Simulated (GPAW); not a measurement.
Computed results, one entry a study.

```json
{"subject": "STM contrast on Bi2Te2Se quintuple layer monolayer", "lattice_ang": [[4.3347, -0.0, 0.0], [-2.1674, 3.754, 0.0], [0.0, 0.0, 21.2772]], "atoms": [["Te", 0.3333, 0.6667, 0.329], ["Bi", 0.6667, 0.3333, 0.412], ["Se", 1.0, 0.0, 0.5], ["Bi", 0.3333, 0.6667, 0.588], ["Te", 0.6667, 0.3333, 0.671]], "method": "GPAW, PAW setups; slab in vacuum (and 1 further level or step)", "program": "GPAW 26.7.0", "settings_of_one_run": "mode pw, cutoff 400 eV, PBE, k mesh (9, 9), fermi-dirac smearing, smearing width 0.05 eV, nbands 160, dipole on, probe 4.8 Å, height 3 Å, vac 7 Å, STM (-1.5, 2) V", "cost": "2 runs, 5.4 min in all on 1 thread of AMD EPYC 9B45 (Zen 5), shared host (the runs of this entry)", "notes": "The images are of Tersoff-Hamann type: an s-wave tip, no tip-sample forces, heights closer than in a microscope. The layer’s cell and atoms come from the relaxation; spin-orbit coupling and temperature are left out.", "results": {"work_function_both_faces_fermi_level_placed_in_the_gap_by_the_smearing": "4.98 eV", "ionisation_energy_from_the_upper_face_highest_filled_level_on_the_mesh": "5.50 eV", "electron_affinity_from_the_upper_face_lowest_empty_kohn_sham_level_on_the_mesh": "4.61 eV", "dipole_along_the_normal": "-4.0e-5 e Å, near the numerical noise", "corrugation_at_minus_1p5_v": "0.714 Å", "corrugation_at_2_v": "0.494 Å"}}
```

[Logs are printed without paths, hosts, clocks, repeated set-up lines and the standing remarks that a program may print on its own settings, such as how far it seeks lower states.]

[Hosts, paths, dates, database ids (printed as entryN), source tags and the programs' standing remarks are cut or masked in the printed files.]
